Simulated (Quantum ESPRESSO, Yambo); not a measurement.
A series of runs on GeSe (puckered monolayer (GeS type)).

The cell holds 4 atoms: 2 Ge and 2 Se. Cell: a = 4.264 Å, b = 3.978 Å, c = 14.000 Å, α = 90.0°, β = 90.0°, γ = 90.0°. Vacuum lies along c.

```xyz
4
Lattice="4.2643 0.0000 0.0000 0.0000 3.9778 0.0000 0.0000 0.0000 14.0000" Properties=species:S:1:pos:R:3
Ge    0.3937    0.0000    8.2097
Se    2.1649    1.9889    8.3059
Ge    2.5258    1.9889    5.7903
Se    0.0327    0.0000    5.6941
```

The structure was relaxed with PBE. The runs that relaxed it are not among those shown.

Binding of the lowest exciton below the direct gap on several meshes. Program: Yambo 5.3.0.

```tsv
run	100 / in-plane k points	binding (eV)
12×14×1	0.5952	0.437
10×10×1	1	0.503
8×8×1	1.562	0.572
6×6×1	2.778	0.696
```

Fit the values against 100 / in-plane k points by a straight line and predict the withheld run, 6×8×1 (100 / in-plane k points = 2.083). How good is the prediction?

Least squares: the means are x = 1.484 and y = 0.552 eV; Σ(x − x̄)(y − ȳ) = 0.3136 and Σ(x − x̄)² = 2.704, so the slope is 0.116.

binding: 0.380 +0.1160 x eV, with an r.m.s. residual of 0.009 eV. It predicts 0.621 eV; the run gave 0.649 eV, a miss of +0.028 eV, 11 % of the range of the series. The form holds roughly.

With all rows in place the slope between neighbours lies between +0.06786 and +0.1619, so the series is no line and its intercept is not to be trusted; the two rows nearest to it give 0.341 eV.

Limits: not at the basis limit; no spin-orbit coupling.

Wall times in the study that this comes from, which may hold more runs than are used here (PBE, GeSe, 4 atoms, cutoff 116 Ry), on shared hosts:

| program | run | k-mesh | bands | hardware | wall time |
| --- | --- | --- | --- | --- | --- |
| Quantum ESPRESSO's pw.x | SCF | 8×8×1 | – | 8 MPI ranks of Arm Neoverse V1 | 2.6 min |
| Quantum ESPRESSO's pw.x | states at fixed density | 6×8×1 | 74 | 8 MPI ranks of Arm Neoverse V1 | 38 s |
| Quantum ESPRESSO's pw.x | states at fixed density | 8×8×1 | 74 | 8 MPI ranks of Arm Neoverse V1 | 52 s |
| Quantum ESPRESSO's pw.x | states at fixed density | 10×10×1 | 74 | 8 MPI ranks of Arm Neoverse V1 | 66 s |
| Quantum ESPRESSO's pw.x | states at fixed density | 12×14×1 | 74 | 8 MPI ranks of Arm Neoverse V1 | 1.7 min |

Each time is that of one step. Some steps read the files of earlier runs, which need not all be listed here.

[Paths, hosts, dates, memory and timing lines, banners, echoed tables and standing remarks are left out of the program output.]

[Logs are printed without paths, hosts, clocks, repeated set-up lines and the standing remarks that a program may print on its own settings, such as how far it seeks lower states.]

[Runs of the session that timed out or met a known fault of the program may be left out.]

[Hosts, paths, dates, database ids (printed as entryN), source tags and the programs' standing remarks are cut or masked in the printed files.]

[This study's Quantum ESPRESSO runs used version 7.5.]
